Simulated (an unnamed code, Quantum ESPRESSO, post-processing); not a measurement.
Entries from a set of simulations; values are calculated unless marked as measured.

```cif
data_li
_symmetry_space_group_name_H-M 'P 1'
_symmetry_Int_Tables_number 1
_cell_length_a 3.4400
_cell_length_b 2.9791
_cell_length_c 33.7569
_cell_angle_alpha 90.000
_cell_angle_beta 90.000
_cell_angle_gamma 54.736
_cell_volume 282.47
loop_
_atom_site_label
_atom_site_type_symbol
_atom_site_fract_x
_atom_site_fract_y
_atom_site_fract_z
_atom_site_occupancy
Li1 Li 0.00000 0.00000 0.00000 1
Li2 Li 0.50000 0.00000 0.07206 1
Li3 Li 0.00000 0.00000 0.14412 1
Li4 Li 0.50000 0.00000 0.21617 1
Li5 Li 0.00000 0.00000 0.28823 1
Li6 Li 0.50000 0.00000 0.36029 1
Li7 Li 0.00000 0.00000 0.56765 1
Li8 Li 0.50000 0.00000 0.63971 1
Li9 Li 0.00000 0.00000 0.71177 1
Li10 Li 0.50000 0.00000 0.78383 1
Li11 Li 0.00000 0.00000 0.85588 1
Li12 Li 0.50000 0.00000 0.92794 1
_calc_subject 'Ballistic transmission: vacuum gap of 7.0 Å between two Li(110) faces'
_calc_method 'plane-wave DFT, PBE, GBRV ultrasoft pseudopotentials (and 3 further levels or steps)'
_calc_program 'Quantum ESPRESSO 7.5, the unnamed code and post-processing'
_calc_settings_of_one_run 'cutoff 40 Ry, smearing, Marzari-Vanderbilt smearing, smearing width 0.01 Ry, SCF threshold 1.00e-7 Ry, gbrv-pbe-1.5 potentials, 8×10×1 k-mesh, mpi ranks 2, pools 2, omp threads 1'
_calc_notes 'Points with over 2.5 times the mean carry 84 % of T, so the mean leans on few points, and the mesh was not tested. The geometry is as built, not relaxed, and the leads are short. Semilocal functionals lack the image potential in a vacuum gap.'
_calc_conductance_from_t_at_the_fermi_level_a_cell '0.0401 G₀'
_calc_conductance_per_area '37.1 S/μm²'
_calc_lead_channels_per_spin '0.90'
_calc_the_same_conductance_by_dft '0.0297 G₀'
```

Measured cost of this study's runs, whether or not they are used above (PBE, Li, 12 atoms), on shared hosts:

| program | run | k-mesh | cutoff | hardware | wall time |
| --- | --- | --- | --- | --- | --- |
| unnamed code | SCF and transmission | 8×10×1 | 420 eV | 2 threads of Arm Neoverse V2 | 39 s |

Each time is that of one step. Some steps read the files of earlier runs, which need not all be listed here.

[Logs are printed without paths, hosts, clocks, repeated set-up lines and the standing remarks that a program may print on its own settings, such as how far it seeks lower states.]

[Hosts, paths, dates, database ids (printed as entryN), source tags and the programs' standing remarks are cut or masked in the printed files.]

[Maps of the electrostatic potential energy from the unnamed code leave out the sawtooth potential of an applied field or a dipole correction, so their vacuum need not be flat; planar profiles and work functions include it.]
